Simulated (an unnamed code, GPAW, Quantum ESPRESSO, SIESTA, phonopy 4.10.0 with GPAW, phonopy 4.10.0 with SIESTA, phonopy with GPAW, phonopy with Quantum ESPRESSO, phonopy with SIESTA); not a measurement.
# Tl3Pd (Pm-3m): frozen phonons in the unit cell, part 2 of 2

Is this structure of Tl3Pd (Pm-3m) stable at the zone centre, and do the programs agree?

Quantum ESPRESSO 7.5; DFT PBE, plane waves, GBRV ultrasoft pseudopotentials (first level; the others are named where they enter).

So far. Step 5 (Force constants by phonopy, Quantum ESPRESSO PBE (own …): The lowest optical mode at Γ is imaginary, 27i cm⁻¹. Step 6 (The level's own cell, GPAW PBE): Little changed from the start: no atom moved by 0.005 Å and no cell edge by 0.1 %.

The structure was built from a prototype and need not be the compound's stable phase.

**7. Displaced cells, GPAW PBE (own cell)**

Level of this step: DFT PBE, scalar-relativistic, plane waves, GPAW PAW setups (GPAW).

Input file forces.py:

```python
import os
import numpy as np
from ase.io import read, write
from gpaw import GPAW, PW, FermiDirac
from glob import glob
from ase.parallel import parprint, world

def calculator(label):
    return GPAW(mode=PW(500), xc='PBE', kpts={'size': (10, 10, 10), 'gamma': True}, occupations=FermiDirac(0.1),
                convergence={'forces': 1e-4, 'density': 1e-7}, maxiter=200, txt=label + '.txt')

forces = []
for name in sorted(glob('POSCAR-*')):
    atoms = read(name, format='vasp')
    atoms.calc = calculator(name.replace('POSCAR', 'disp'))
    forces.append(atoms.get_forces())
    parprint(name, 'energy', round(atoms.get_potential_energy(), 6), 'eV  largest force', round(float(abs(forces[-1]).max()), 5), 'eV/A', flush=True)
if world.rank == 0:
    np.save('forces.npy', np.array(forces))
```

Input file POSCAR:

```
Pd Tl
 1.0000000000000000
     4.6552622000000010    0.0000000000000000    0.0000000000000000
     0.0000000000000000    4.6552622000000010    0.0000000000000000
     0.0000000000000000    0.0000000000000000    4.6552622000000010
 Pd  Tl 
   1   3
Direct
  0.0000000000000000  0.0000000000000000  0.0000000000000000
  0.0000000000000000  0.5000000000000000  0.5000000000000000
  0.5000000000000000  0.0000000000000000  0.5000000000000000
  0.5000000000000000  0.5000000000000000  0.0000000000000000
```

Input file displace.py:

```python
import phonopy
from phonopy.interface.calculator import read_crystal_structure, write_supercells_with_displacements

cell, info = read_crystal_structure('POSCAR', interface_mode='vasp')
ph = phonopy.Phonopy(cell, supercell_matrix=[1, 1, 1], primitive_matrix='P')
ph.generate_displacements(distance=0.01)
write_supercells_with_displacements('vasp', ph.supercell, ph.supercells_with_displacements)
ph.save('phonopy_disp.yaml')
print(len(ph.supercells_with_displacements), 'displaced supercells of', len(ph.supercell), 'atoms')
```

Command:

```sh
> python displace.py
> mpirun -n 4 gpaw python forces.py
```

Output:

```text
POSCAR-001 energy -11.040884 eV  largest force 0.0031 eV/A
POSCAR-002 energy -11.040732 eV  largest force 0.02886 eV/A
```

Worked out from the results:

* net force left over, by displaced cell: 5.00e-5, 1.00e-5 eV/Å

The largest force components lie between 0.0031 and 0.029 eV/Å; forces this small want a tight SCF.

**8. From forces to phonons, GPAW PBE (own cell)**

Input file phonons.py:

```python
import numpy as np
import phonopy

ph = phonopy.load('phonopy_disp.yaml', produce_fc=False, is_nac=False)
f = np.load('forces.npy')
ph.forces = f - f.mean(axis=1, keepdims=True)
ph.produce_force_constants()
ph.symmetrize_force_constants()
ph.run_qpoints([[0, 0, 0]])
print('THz', np.round(ph.qpoints.frequencies[0], 3))
ph.set_irreps([0, 0, 0], degeneracy_tolerance=0.05)
ph.show_irreps()
```

Command:

```sh
> python phonons.py
```

Output:

```text
THz [-0.921 -0.921 -0.921 -0.     0.     0.     0.868  0.868  0.868  2.74
  2.74   2.74 ]

-------------------------------
  Irreducible representations
-------------------------------
q-point: [0. 0. 0.]
Point group: m-3m
Point group at q-point: m-3m

Original rotation matrices:

     1         2         3         4         5         6
 --------  --------  --------  --------  --------  --------
  1  0  0  -1  0  0   0 -1  0   0  1  0  -1  0  0   1  0  0
  0  1  0   0 -1  0   1  0  0  -1  0  0   0 -1  0   0  1  0
  0  0  1   0  0 -1   0  0  1   0  0 -1   0  0  1   0  0 -1

     7         8         9        10        11        12
 --------  --------  --------  --------  --------  --------
  0  1  0   0 -1  0   1  0  0  -1  0  0   0 -1  0   0  1  0
 -1  0  0   1  0  0   0 -1  0   0  1  0  -1  0  0   1  0  0
  0  0  1   0  0 -1   0  0 -1   0  0  1   0  0 -1   0  0  1

    13        14        15        16        17        18
 --------  --------  --------  --------  --------  --------
 -1  0  0   1  0  0   0  1  0   0 -1  0   0  0  1   0  0 -1
  0  1  0   0 -1  0   1  0  0  -1  0  0   1  0  0  -1  0  0
  0  0 -1   0  0  1   0  0 -1   0  0  1   0  1  0   0 -1  0

    19        20        21        22        23        24
 --------  --------  --------  --------  --------  --------
  0  0  1   0  0 -1   0  0  1   0  0 -1   0  0  1   0  0 -1
  0 -1  0   0  1  0  -1  0  0   1  0  0   0  1  0   0 -1  0
  1  0  0  -1  0  0   0 -1  0   0  1  0  -1  0  0   1  0  0

    25        26        27        28        29        30
 --------  --------  --------  --------  --------  --------
  0  0 -1   0  0  1   0  0 -1   0  0  1   0  0 -1   0  0  1
  1  0  0  -1  0  0   0 -1  0   0  1  0  -1  0  0   1  0  0
  0 -1  0   0  1  0  -1  0  0   1  0  0   0  1  0   0 -1  0

    31        32        33        34        35        36
 --------  --------  --------  --------  --------  --------
  0  0 -1   0  0  1   0  1  0   0 -1  0   1  0  0  -1  0  0
[...]
37        38        39        40        41        42
 --------  --------  --------  --------  --------  --------
[...]
43        44        45        46        47        48
 --------  --------  --------  --------  --------  --------
[...]
Transformation matrix:

 1.000  0.000  0.000
 0.000  1.000  0.000
 0.000  0.000  1.000

Rotation matrices after transformation matrix:

     E         i        C4        S4       C4^2       sgh
 --------  --------  --------  --------  --------  --------
[...]
C4        S4       C4^2       sgh       C2        sgd
 --------  --------  --------  --------  --------  --------
[...]
C4^2       sgh       C2        sgd       C3        S6
 --------  --------  --------  --------  --------  --------
[...]
C2        sgd       C3        S6        C4        S4
 --------  --------  --------  --------  --------  --------
[...]
C3        S6        C2        sgd       C3        S6
 --------  --------  --------  --------  --------  --------
[...]
C4        S4        C3        S6        C4        S4
 --------  --------  --------  --------  --------  --------
[...]
0  1  0   0 -1  0   0  0  1   0  0 -1   0  0  1   0  0 -1
  1  0  0  -1  0  0   1  0  0  -1  0  0   0 -1  0   0  1  0

    C3        S6        C2        sgd       C3        S6
 --------  --------  --------  --------  --------  --------
  0 -1  0   0  1  0  -1  0  0   1  0  0   0 -1  0   0  1  0
  0  0  1   0  0 -1   0  0  1   0  0 -1   0  0 -1   0  0  1
 -1  0  0   1  0  0   0  1  0   0 -1  0   1  0  0  -1  0  0

    C2        sgd       C3        S6        C4        S4
 --------  --------  --------  --------  --------  --------
 -1  0  0   1  0  0   0  1  0   0 -1  0   1  0  0  -1  0  0
  0  0 -1   0  0  1   0  0 -1   0  0  1   0  0 -1   0  0  1
  0 -1  0   0  1  0  -1  0  0   1  0  0   0  1  0   0 -1  0

Character table:

  1 (  -0.921): T1u
    ( 3,   0.0) ( 3, 180.0) ( 1,   0.0) ( 1, 180.0) ( 1, 180.0) ( 1,   0.0)
    ( 1,   0.0) ( 1, 180.0) ( 1, 180.0) ( 1,   0.0) ( 1, 180.0) ( 1,   0.0)
    ( 1, 180.0) ( 1,   0.0) ( 1, 180.0) ( 1,   0.0) ( 0,   0.0) ( 0,   0.0)
    ( 1, 180.0) ( 1,   0.0) ( 0,   0.0) ( 0,   0.0) ( 1,   0.0) ( 1, 180.0)
    ( 0,   0.0) ( 0,   0.0) ( 1, 180.0) ( 1,   0.0) ( 0,   0.0) ( 0,   0.0)
    ( 1,   0.0) ( 1, 180.0) ( 0,   0.0) ( 0,   0.0) ( 1,   0.0) ( 1, 180.0)
    ( 0,   0.0) ( 0,   0.0) ( 1, 180.0) ( 1,   0.0) ( 0,   0.0) ( 0,   0.0)
    ( 1, 180.0) ( 1,   0.0) ( 0,   0.0) ( 0,   0.0) ( 1,   0.0) ( 1, 180.0)

  4 (  -0.000): T1u
    ( 3,   0.0) ( 3, 180.0) ( 1,   0.0) ( 1, 180.0) ( 1, 180.0) ( 1,   0.0)
    ( 1,   0.0) ( 1, 180.0) ( 1, 180.0) ( 1,   0.0) ( 1, 180.0) ( 1,   0.0)
    ( 1, 180.0) ( 1,   0.0) ( 1, 180.0) ( 1,   0.0) ( 0,   0.0) ( 0,   0.0)
    ( 1, 180.0) ( 1,   0.0) ( 0,   0.0) ( 0,   0.0) ( 1,   0.0) ( 1, 180.0)
    ( 0,   0.0) ( 0,   0.0) ( 1, 180.0) ( 1,   0.0) ( 0,   0.0) ( 0,   0.0)
    ( 1,   0.0) ( 1, 180.0) ( 0,   0.0) ( 0,   0.0) ( 1,   0.0) ( 1, 180.0)
    ( 0,   0.0) ( 0,   0.0) ( 1, 180.0) ( 1,   0.0) ( 0,   0.0) ( 0,   0.0)
    ( 1, 180.0) ( 1,   0.0) ( 0,   0.0) ( 0,   0.0) ( 1,   0.0) ( 1, 180.0)

  7 (   0.868): T2u
[...]
10 (   2.740): T1u
    ( 3,   0.0) ( 3, 180.0) ( 1,   0.0) ( 1, 180.0) ( 1, 180.0) ( 1,   0.0)
    ( 1,   0.0) ( 1, 180.0) ( 1, 180.0) ( 1,   0.0) ( 1, 180.0) ( 1,   0.0)
    ( 1, 180.0) ( 1,   0.0) ( 1, 180.0) ( 1,   0.0) ( 0,   0.0) ( 0,   0.0)
    ( 1, 180.0) ( 1,   0.0) ( 0,   0.0) ( 0,   0.0) ( 1,   0.0) ( 1, 180.0)
    ( 0,   0.0) ( 0,   0.0) ( 1, 180.0) ( 1,   0.0) ( 0,   0.0) ( 0,   0.0)
    ( 1,   0.0) ( 1, 180.0) ( 0,   0.0) ( 0,   0.0) ( 1,   0.0) ( 1, 180.0)
    ( 0,   0.0) ( 0,   0.0) ( 1, 180.0) ( 1,   0.0) ( 0,   0.0) ( 0,   0.0)
    ( 1, 180.0) ( 1,   0.0) ( 0,   0.0) ( 0,   0.0) ( 1,   0.0) ( 1, 180.0)
```

Worked out from the results:

```
highest optical zone-centre mode (no LO-TO term) : 91.38 cm⁻¹
lowest optical zone-centre mode                  : -30.71 cm⁻¹
```

No LO-TO term; unit eigenvectors of the mass-weighted matrix. The modes at Γ (shares of kinetic energy by element, %) (negative means imaginary):

| mode | frequency (cm⁻¹) | symmetry | Pd % | Tl % |
| --- | --- | --- | --- | --- |
| 1 | -30.7 | T1u | 85 | 15 |
| 2 | -30.7 | T1u | 85 | 15 |
| 3 | -30.7 | T1u | 85 | 15 |
| 4 | 0.0 | T1u | 15 | 85 |
| 5 | 0.0 | T1u | 15 | 85 |
| 6 | 0.0 | T1u | 15 | 85 |
| 7 | 29.0 | T2u | 0 | 100 |
| 8 | 29.0 | T2u | 0 | 100 |
| 9 | 29.0 | T2u | 0 | 100 |
| 10 | 91.4 | T1u | 0 | 100 |
| 11 | 91.4 | T1u | 0 | 100 |
| 12 | 91.4 | T1u | 0 | 100 |

The highest optical mode goes from 92.6 cm⁻¹ in the first level to 91.4 cm⁻¹, in a cell 0.1 % smaller.

**9. The two compared: Quantum ESPRESSO PBE GBRV ultrasoft 40 (own cell) and GPAW PBE 500 (own cell)**

Both runs label their modes, so like is set beside like.

Worked out from the results:

| Property | Result |
| --- | --- |
| root-mean-square difference | 2.41 cm⁻¹ |
| largest difference | 3.78 cm⁻¹ |

Optical modes, paired by symmetry label. Frequencies side by side, by row:

| q (reciprocal lattice) | mode | Quantum ESPRESSO PBE GBRV ultrasoft 40 (own cell) (cm⁻¹) | GPAW PBE 500 (own cell) (cm⁻¹) |
| --- | --- | --- | --- |
| 0 0 0 | 1 | -26.93 | -30.71 |
| 0 0 0 | 2 | -26.93 | -30.71 |
| 0 0 0 | 3 | -26.93 | -30.71 |
| 0 0 0 | 7 | 30.27 | 28.96 |
| 0 0 0 | 8 | 30.27 | 28.96 |
| 0 0 0 | 9 | 30.27 | 28.96 |
| 0 0 0 | 10 | 92.58 | 91.38 |
| 0 0 0 | 11 | 92.58 | 91.38 |
| 0 0 0 | 12 | 92.58 | 91.38 |

The largest difference on the solved modes is 3.8 cm⁻¹, 4.1 % of the first level's highest frequency, on a mode that goes from 27i to 31i cm⁻¹.

**10. All levels side by side**

Results are set side by side.

Optical modes at the zone centre, no LO-TO term. Levels:

| level | volume (Å³/atom) | highest (cm⁻¹) | median (cm⁻¹) | lowest optical (cm⁻¹) | imaginary modes |
| --- | --- | --- | --- | --- | --- |
| Quantum ESPRESSO PBE GBRV ultrasoft 40 (own cell) | 25.25 | 92.6 | 30.3 | -26.9 | 3 |
| GPAW PBE 500 (own cell) | 25.22 | 91.4 | 29 | -30.7 | 3 |

The highest mode spans 91.4 to 92.6 cm⁻¹ over the rows.

**11. Outcome**

```yaml
space_group_after_relaxation: Pm-3m
highest_and_lowest_optical_mode_quantum_espresso_pbe_gbrv_ultrasoft_40_own_cell: 93 and -27 cm⁻¹
highest_and_lowest_optical_mode_gpaw_pbe_500_own_cell: 91 and -31 cm⁻¹
highest_optical_zone_centre_mode_no_lo_to_term_first_level: 92.6 cm⁻¹
```

**Reading.** With Quantum ESPRESSO PBE the optical modes of Tl3Pd at the zone centre run from 27i to 93 cm⁻¹, so the structure is a saddle point at this level. Each in its own relaxed cell, GPAW PBE 500 misses Quantum ESPRESSO PBE GBRV ultrasoft 40 by 2.6 % of its highest frequency (root mean square). Imaginary modes count as negative numbers here; near zero a small change of the force constants moves a frequency far, so these shares overstate differences in soft modes and another measure could rank the levels otherwise. Run on this crystal but set aside and not shown: SIESTA PBE DZP (a faulty published potential; it missed the first level by 28 % in the root mean square). Every level has imaginary modes at the zone centre, so this structure is a saddle point. Left out of this account: PBE with numerical atomic orbitals (DZP), PseudoDojo NC converted to PSML, since a potential file or the pair correction is known to be faulty here. What is said of the levels holds for those shown. These are harmonic frequencies at zero temperature: anharmonic shifts and linewidths and thermal expansion are left out. Spin-orbit coupling is left out, which can matter for the heavy elements here. In a metal the frequencies hang on the k mesh and the smearing, most of all near Kohn anomalies. The runs are without spin polarisation, although the cell has an odd electron count or an open d or f shell, so a magnetic state was not tested. The structure is a hypothetical one, built on a prototype. The electrons are smeared by 0.1 eV in the forces, which acts like an electron temperature; in a metal or semimetal, modes can move by several per cent with it and with the k mesh.

[Host names and launcher messages were left out of these logs when they were recorded.]

[Logs are printed without paths, hosts, clocks, repeated set-up lines and the standing remarks that a program may print on its own settings, such as how far it seeks lower states.]

[Hosts, paths, dates, database ids (printed as entryN), source tags and the programs' standing remarks are cut or masked in the printed files.]
